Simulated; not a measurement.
# F on Mo(100): change of the work function, part 2 of 2

Wanted: Δφ(θ) for F/Mo(100), starting from the top site.

Plane-wave DFT, PBE, built-in PAW (the session's first sound run).

So far, work function, upper face (eV): step 2 (the clean slab) 3.90; step 3 (46 atoms, coverage 0.111 ML, cell 3x3) 4.34; step 4 (21 atoms, coverage 0.25 ML, cell 2x2) 4.58.

**5. The covered slab, k-mesh 5×5×1, coverage 0.5 ML**

System of this step: Mo10F (F/Mo(100)). The cell holds 22 atoms: 20 Mo and 2 F. Its edges and angles: a = 6.300 Å, b = 6.300 Å, c = 26.262 Å, α = 90.0°, β = 90.0°, γ = 90.0°. Vacuum lies along c.

The input, input.yaml:

```yaml
crystal:
  lattice:
    - [6.3, 0.0, 0.0]
    - [0.0, 6.3, 0.0]
    - [0.0, 0.0, 26.261607017]
  atoms:
    - { symbol: Mo, position: [0.0, 0.0, 0.342705608] }
    - { symbol: Mo, position: [0.25, 0.25, 0.4026790894] }
    - { symbol: Mo, position: [0.0, 0.0, 0.4615525822] }
    - { symbol: Mo, position: [0.25, 0.25, 0.5241648391] }
    - { symbol: Mo, position: [0.0, 0.0, 0.5769489661] }
    - { symbol: Mo, position: [0.0, 0.5, 0.342705608] }
    - { symbol: Mo, position: [0.25, 0.75, 0.4026790894] }
    - { symbol: Mo, position: [0.0, 0.5, 0.4615525822] }
    - { symbol: Mo, position: [0.25, 0.75, 0.5241648391] }
    - { symbol: Mo, position: [0.0, 0.5, 0.5769489661] }
    - { symbol: Mo, position: [0.5, 0.0, 0.342705608] }
    - { symbol: Mo, position: [0.75, 0.25, 0.4026790894] }
    - { symbol: Mo, position: [0.5, 0.0, 0.4615525822] }
    - { symbol: Mo, position: [0.75, 0.25, 0.5241648391] }
    - { symbol: Mo, position: [0.5, 0.0, 0.5769489661] }
    - { symbol: Mo, position: [0.5, 0.5, 0.342705608] }
    - { symbol: Mo, position: [0.75, 0.75, 0.4026790894] }
    - { symbol: Mo, position: [0.5, 0.5, 0.4615525822] }
    - { symbol: Mo, position: [0.75, 0.75, 0.5241648391] }
    - { symbol: Mo, position: [0.5, 0.5, 0.5769489661] }
    - { symbol: F, position: [0.0, 0.0, 0.657294392] }
    - { symbol: F, position: [0.5, 0.5, 0.657294392] }
kpoints:
  mp_grid: { grid: [5, 5, 1] }
hamiltonian:
  xc: pbe
scf:
  occupations: { method: fermi_dirac, width: 0.1 }
  convergence: { dr2_threshold: 1.0e-08 }
efield:
  axis: 3
  dipole_correction: true
  ramp_position: 0.97
  ramp_width: 0.06
relax:
  f_tol: 0.02
  max_steps: 60
  constraints: [{ sites: [0, 1, 5, 6, 10, 11, 15, 16] }]
output:
  bader: true
  dos: { projected: true, e_range: [-8, 4] }
  write_potential: true
  write_density: true
  volumetric_format: npy
```

Command:

```console
$ dft run input.yaml --threads 4 --pin off --max-ram 12288MiB --backend cpu --events-out ev --progress --plain --runs-dir out
```

Run time: 4.5 min. Hardware: 4 threads of Arm Neoverse V1, shared host; peak memory 3.9 GiB; 18 min of CPU time.

This run has no spin polarisation, although Mo can carry a moment.

The steps of the relaxation:

```tsv
step	energy less that of the first step (eV)	largest force component (eV/Å)
1	0.0000	3.9431
2	-0.9154	0.5271
3	-0.9409	0.5414
4	-0.9693	0.0237
5	-0.9695	0.0027
```

Forces are held to the 16 operations that the run works with; a distortion that breaks them can't arise in this run.

The atoms that moved most (Å):

```tsv
atom	dx	dy	dz	length
Mo5	0.000	0.000	0.174	0.174
Mo20	0.000	0.000	0.174	0.174
F21	0.000	0.000	-0.057	0.057
F22	0.000	0.000	-0.057	0.057
Mo15	0.000	0.000	-0.028	0.028
Mo10	0.000	0.000	-0.028	0.028
Mo18	0.000	0.000	-0.014	0.014
Mo3	0.000	0.000	-0.014	0.014
```

The relaxed structure:

```
Mo F
1.0
     6.30000    0.00000    0.00000
     0.00000    6.30000    0.00000
     0.00000    0.00000   26.26161
Mo F
20 2
Cartesian
  0.0000 0.0000 9.0000
  1.5750 1.5750 10.5750
  0.0000 0.0000 12.1067
  1.5750 1.5750 13.7699
  0.0000 0.0000 15.3253
  0.0000 3.1500 9.0000
  1.5750 4.7250 10.5750
  0.0000 3.1500 12.1182
  1.5750 4.7250 13.7699
  0.0000 3.1500 15.1232
  3.1500 0.0000 9.0000
  4.7250 1.5750 10.5750
  3.1500 0.0000 12.1182
  4.7250 1.5750 13.7699
  3.1500 0.0000 15.1232
  3.1500 3.1500 9.0000
  4.7250 4.7250 10.5750
  3.1500 3.1500 12.1067
  4.7250 4.7250 13.7699
  3.1500 3.1500 15.3253
  0.0000 0.0000 17.2050
  3.1500 3.1500 17.2050
```

The density of states has structure finer than the step of the table below, so its rows give means over 0.25 eV, whole bins alone (the curve runs from -8 to 1.77 eV). Peaks (eV: height): -6.320: 84.6, -5.560: 66.1, -5.470: 71.5, -3.460: 64.6, -2.770: 53.4, 0.870: 79.3, 1.290: 55.1.

Table of density of states by energy, zero at the Fermi level; means over each step:

energy (eV), density of states (states/eV a cell) and a bar:
```
    -7.00        0.0 
    -6.75        0.0 
    -6.50        5.7 #####
    -6.25       17.4 ##############
    -6.00        1.8 #
    -5.75        3.7 ###
    -5.50       33.2 ##########################
    -5.25        1.4 #
    -5.00        3.7 ###
    -4.75       13.4 ###########
    -4.50       22.7 ##################
    -4.25       16.6 #############
    -4.00       22.1 #################
    -3.75       18.8 ###############
    -3.50       36.6 #############################
    -3.25       26.3 #####################
    -3.00       26.1 #####################
    -2.75       37.9 ##############################
    -2.50       18.7 ###############
    -2.25       26.8 #####################
    -2.00       29.7 #######################
    -1.75       26.3 #####################
    -1.50       23.3 ##################
    -1.25       23.2 ##################
    -1.00       18.4 ###############
    -0.75       26.7 #####################
    -0.50       21.6 #################
    -0.25       10.5 ########
     0.00       31.0 #########################
     0.25       24.2 ###################
     0.50       20.8 ################
     0.75       22.6 ##################
     1.00       26.1 #####################
     1.25       37.6 ##############################
     1.50       35.7 ############################
```

The relaxation took 5 steps and lowered the energy by 0.97 eV; the largest force on the free atoms ends at 0.0027 eV/Å.

The covered face has 5.39 eV, +1.49 eV against the clean one; the bare back face has moved by +0.02 eV, a measure of how thin the slab is.

**6. The covered slab, k-mesh 10×10×1, coverage 1 ML**

System of this step: Mo5F (F/Mo(100)). The cell holds 6 atoms: 5 Mo and 1 F. Cell: a = 3.150 Å, b = 3.150 Å, c = 26.262 Å, α = 90.0°, β = 90.0°, γ = 90.0°. Vacuum lies along c.

input.yaml, the sections that differ from step 5:

```yaml
crystal:
  lattice:
    - [3.15, 0.0, 0.0]
    - [0.0, 3.15, 0.0]
    - [0.0, 0.0, 26.261607017]
  atoms:
    - { symbol: Mo, position: [0.0, 0.0, 0.342705608] }
    - { symbol: Mo, position: [0.5, 0.5, 0.4026790894] }
    - { symbol: Mo, position: [0.0, 0.0, 0.4615525822] }
    - { symbol: Mo, position: [0.5, 0.5, 0.5241648391] }
    - { symbol: Mo, position: [0.0, 0.0, 0.5769489661] }
    - { symbol: F, position: [0.0, 0.0, 0.657294392] }
kpoints:
  mp_grid: { grid: [10, 10, 1] }
relax:
  f_tol: 0.02
  max_steps: 60
  constraints: [{ sites: [0, 1] }]
output:
  bader: true
  write_potential: true
  write_density: true
  volumetric_format: npy
# hamiltonian, scf, efield: as in step 5
```

It took 41 s on 4 threads; peak memory 0.64 GiB.

Step by step:

```tsv
step	energy less that of the first step (eV)	largest force component (eV/Å)
1	0.0000	5.0923
2	-0.6263	1.5592
3	-0.6755	0.3790
4	-0.6909	0.0260
5	-0.6910	0.0013
```

The run keeps the 8 symmetry operations that it works with, so distortions that break them were not tested.

The atoms that moved most (Å):

```tsv
atom	dx	dy	dz	length
F6	0.000	0.000	-0.135	0.135
Mo5	0.000	0.000	0.121	0.121
Mo4	0.000	0.000	-0.012	0.012
```

The relaxation took 5 steps and lowered the energy by 0.69 eV; the largest force on the free atoms ends at 0.0013 eV/Å.

The covered face has 7.05 eV, +3.16 eV against the clean one; the bare back face has moved by +0.03 eV, a measure of how thin the slab is.

**7. Work function against coverage**

This step: plane-wave DFT, PBE, built-in PAW; work function against coverage.

The runs are now put side by side.

This step gave:

| Quantity | Value |
| --- | --- |
| work function of the clean face | 3.896 eV |
| largest change of the work function | 3.157 eV |

The work function of the covered face by coverage:

```tsv
coverage (adsorbates/nm²)	work function of the covered face (eV)
0.00	3.90
1.12	4.34
2.52	4.58
5.04	5.39
10.08	7.05
```

The dipole per adsorbate comes from the change of the cell's dipole. Coverage, by row:

```tsv
coverage (1/nm²)	coverage (ML)	work function (eV)	change (eV)	dipole per adsorbate, positive end outwards (debye)	mean height of the added atoms over the highest substrate atom (Å)
1.12	0.1111	4.338	0.4423	-1.066	1.913
2.52	0.25	4.577	0.6807	-0.713	1.902
5.039	0.5	5.388	1.492	-0.775	1.88
10.08	1	7.053	3.157	-0.823	1.854
```

**8. The 0.25 ML cell at another level of theory, cutoff 420 eV, functional PBEsol**

This step: plane-wave DFT, PBEsol, built-in PAW.

System of this step: Mo20F (F/Mo(100)). The cell holds 21 atoms: 20 Mo and 1 F. Its edges and angles: a = 6.300 Å, b = 6.300 Å, c = 26.262 Å, α = 90.0°, β = 90.0°, γ = 90.0°. Vacuum lies along c.

The geometry is kept and the functional is PBEsol.

The input, input.yaml:

```yaml
crystal:
  lattice:
    - [6.3, 0.0, 0.0]
    - [0.0, 6.3, 0.0]
    - [0.0, 0.0, 26.261607017]
  atoms:
    - { symbol: Mo, position: [0.0, 0.0, 0.342705608] }
    - { symbol: Mo, position: [0.25, 0.25, 0.4026790894] }
    - { symbol: Mo, position: [0.0, 0.0, 0.4620633868] }
    - { symbol: Mo, position: [0.2497692635, 0.2497692635, 0.5242111692] }
    - { symbol: Mo, position: [0.0, 0.0, 0.5836302405] }
    - { symbol: Mo, position: [0.0, 0.5, 0.342705608] }
    - { symbol: Mo, position: [0.25, 0.75, 0.4026790894] }
    - { symbol: Mo, position: [0.0, 0.5, 0.4615703546] }
    - { symbol: Mo, position: [0.2497692635, 0.7502307365, 0.5242111692] }
    - { symbol: Mo, position: [0.0, 0.5, 0.5765059107] }
    - { symbol: Mo, position: [0.5, 0.0, 0.342705608] }
    - { symbol: Mo, position: [0.75, 0.25, 0.4026790894] }
    - { symbol: Mo, position: [0.5, 0.0, 0.4615703546] }
    - { symbol: Mo, position: [0.7502307365, 0.2497692635, 0.5242111692] }
    - { symbol: Mo, position: [0.5, 0.0, 0.5765059107] }
    - { symbol: Mo, position: [0.5, 0.5, 0.342705608] }
    - { symbol: Mo, position: [0.75, 0.75, 0.4026790894] }
    - { symbol: Mo, position: [0.5, 0.5, 0.4607080226] }
    - { symbol: Mo, position: [0.7502307365, 0.7502307365, 0.5242111692] }
    - { symbol: Mo, position: [0.5, 0.5, 0.5765148936] }
    - { symbol: F, position: [0.0, 0.0, 0.6560550763] }
kpoints:
  mp_grid: { grid: [5, 5, 1] }
hamiltonian:
  xc: pbesol
scf:
  occupations: { method: fermi_dirac, width: 0.1 }
  convergence: { dr2_threshold: 1.0e-08 }
efield:
  axis: 3
  dipole_correction: true
  ramp_position: 0.97
  ramp_width: 0.06
output:
  write_potential: true
  write_density: true
  volumetric_format: npy
```

Run time: 63 s. Hardware: 4 threads; peak memory 3.6 GiB; 4.1 min of CPU time.

This step gave:

| Item | Value |
| --- | --- |
| energy at zero smearing | -98732.3691 eV |
| work function, upper face | 4.648 eV |
| work function, lower face | 4.092 eV |
| dipole along the normal | -0.1219 e·Å |
| step between the vacuum levels | 0.5557 eV |

The work function comes to 4.65 eV, +0.07 eV from the first level.

**9. The 0.25 ML cell at another level of theory, cutoff 500 eV, functional r2SCAN**

This step: plane-wave DFT, r2SCAN, built-in PAW.

The geometry is kept and the functional is r2SCAN; other changes against the main runs: cutoff 420 → 500.

Edit input.yaml of step 8 so:

```diff
@@ -30,3 +30,3 @@
 hamiltonian:
-  xc: pbesol
+  xc: r2scan
 scf:
```

Elapsed: 1.9 min, on 4 threads; peak memory 5.7 GiB.

Numbers from this step:

| Property | Result |
| --- | --- |
| energy at zero smearing | -100144.8909 eV |
| work function, upper face | 4.544 eV |
| work function, lower face | 3.926 eV |
| dipole along the normal | -0.1355 e·Å |
| step between the vacuum levels | 0.6179 eV |

The work function comes to 4.54 eV, -0.03 eV from the first level.

**10. The 0.25 ML cell at another level of theory, cutoff 420 eV, functional LDA**

This step: plane-wave DFT, LDA, built-in PAW.

The geometry is kept and the functional is LDA.

Edit input.yaml of step 9 so:

```diff
@@ -30,3 +30,3 @@
 hamiltonian:
-  xc: r2scan
+  xc: lda
 scf:
```

Wall time 62 s (4 threads); peak memory 3.5 GiB; 4.1 min of CPU time.

The work function comes to 4.91 eV, +0.34 eV from the first level.

**11. Side by side**

Times are for 4 threads of Arm Neoverse V1, shared host. The runs compared:

```tsv
no.	functional	work function, upper face (eV)	dipole along the normal (e·Å)	time	memory (GiB)
1	pbesol	4.648	-0.1219	63 s	3.6
2	r2scan	4.544	-0.1355	1.9 min	5.7
3	lda	4.912	-0.1325	62 s	3.5
```

**12. Varying the input**

This step: plane-wave DFT, PBE, built-in PAW.

System of this step: Mo5F (F/Mo(100)). The cell holds 6 atoms: 5 Mo and 1 F. Cell: a = 3.150 Å, b = 3.150 Å, c = 26.262 Å, α = 90.0°, β = 90.0°, γ = 90.0°. Vacuum lies along c.

An input spoilt on purpose, to show how the run answers: it repeats the earlier run at 1 ML with efield.amplitude to 3.0, and scf.max_iter set to 100.

The input, input.yaml:

```yaml
crystal:
  lattice:
    - [3.15, 0.0, 0.0]
    - [0.0, 3.15, 0.0]
    - [0.0, 0.0, 26.261607017]
  atoms:
    - { symbol: Mo, position: [0.0, 0.0, 0.342705608] }
    - { symbol: Mo, position: [0.5, 0.5, 0.4026790894] }
    - { symbol: Mo, position: [0.0, 0.0, 0.4615525822] }
    - { symbol: Mo, position: [0.5, 0.5, 0.5241648391] }
    - { symbol: Mo, position: [0.0, 0.0, 0.5769489661] }
    - { symbol: F, position: [0.0, 0.0, 0.657294392] }
kpoints:
  mp_grid: { grid: [10, 10, 1] }
hamiltonian:
  xc: pbe
scf:
  occupations: { method: fermi_dirac, width: 0.1 }
  convergence: { dr2_threshold: 1.0e-08 }
  max_iter: 100
efield:
  axis: 3
  dipole_correction: true
  ramp_position: 0.97
  ramp_width: 0.06
  amplitude: 3.0
relax:
  f_tol: 0.02
  max_steps: 60
  constraints: [{ sites: [0, 1] }]
output:
  bader: true
  write_potential: true
  write_density: true
  volumetric_format: npy
```

Run time: 52 s. Hardware: 4 threads; peak memory 0.63 GiB; 3.4 min of CPU time.

```tsv
quantity	this run	earlier run	difference
dipole along the normal (e·Å)	1.622	-0.1663	1.8
```

The applied field differs between the two, so the dipoles differ in any case.

In so strong a field the program warns of density in the ramp of the sawtooth; these numbers are not the system's.

**13. Varying the input**

System of this step: Mo(100). The cell holds 5 atoms: 5 Mo. Its edges and angles: a = 3.150 Å, b = 3.150 Å, c = 24.300 Å, α = 90.0°, β = 90.0°, γ = 90.0°. Vacuum lies along c.

An input spoilt on purpose, to show how the run answers: it repeats the earlier run at 0 ML with efield.axis from 3 to 0, and scf.max_iter set to 80.

The input, input.yaml:

```yaml
crystal:
  lattice:
    - [3.15, 0.0, 0.0]
    - [0.0, 3.15, 0.0]
    - [0.0, 0.0, 24.3]
  atoms:
    - { symbol: Mo, position: [0.0, 0.0, 0.3703703704] }
    - { symbol: Mo, position: [0.5, 0.5, 0.4351851852] }
    - { symbol: Mo, position: [0.0, 0.0, 0.5] }
    - { symbol: Mo, position: [0.5, 0.5, 0.5648148148] }
    - { symbol: Mo, position: [0.0, 0.0, 0.6296296296] }
kpoints:
  mp_grid: { grid: [10, 10, 1] }
hamiltonian:
  xc: pbe
scf:
  occupations: { method: fermi_dirac, width: 0.1 }
  convergence: { dr2_threshold: 1.0e-08 }
  max_iter: 80
efield:
  axis: 0
  dipole_correction: true
  ramp_position: 0.97
  ramp_width: 0.06
relax:
  f_tol: 0.02
  max_steps: 60
  constraints: [{ sites: [0, 1] }]
output:
  write_potential: true
  write_density: true
  volumetric_format: npy
```

Elapsed: 0.02 s, on 4 threads; peak memory 0.031 GiB.

The program refused the input before any cycle.

The program's message: “Error: invalid value for `efield.axis`: must be in [1, 3]; got 0”

The fault put into the input: an axis of 0, outside the range 1 to 3.

**14. Summary of results**

| Item | Value |
| --- | --- |
| work function of the clean face | 3.90 eV |
| work function at 0.11 ML | 4.34 eV |
| work function at 0.25 ML | 4.58 eV |
| work function at 0.5 ML | 5.39 eV |
| work function at 1 ML | 7.05 eV |
| dipole per adsorbate at 0.11 ML, positive end outwards | -1.07 D |

F raises the work function of Mo(100) at the lowest coverage, by 0.44 eV: the adsorbate layer has its negative end outwards. The slab has 5 layers, at the tabulated experimental lattice constant, one starting site was run, and quantum-size effects of a slab this thin can reach one or two tenths of an eV.

[Logs are printed without paths, hosts, clocks, repeated set-up lines and the standing remarks that a program may print on its own settings, such as how far it seeks lower states.]

[Hosts, paths, dates, database ids (printed as entryN), source tags and the programs' standing remarks are cut or masked in the printed files.]

[Maps of the electrostatic potential energy from the program leave out the sawtooth potential of an applied field or a dipole correction, so their vacuum need not be flat; planar profiles and work functions include it.]

[The density of states shown here was stored with 400 of the rows of the run's finer table, so its peaks can read low, often by over a quarter, or be missed, and its means over a window can be off by a tenth or more.]
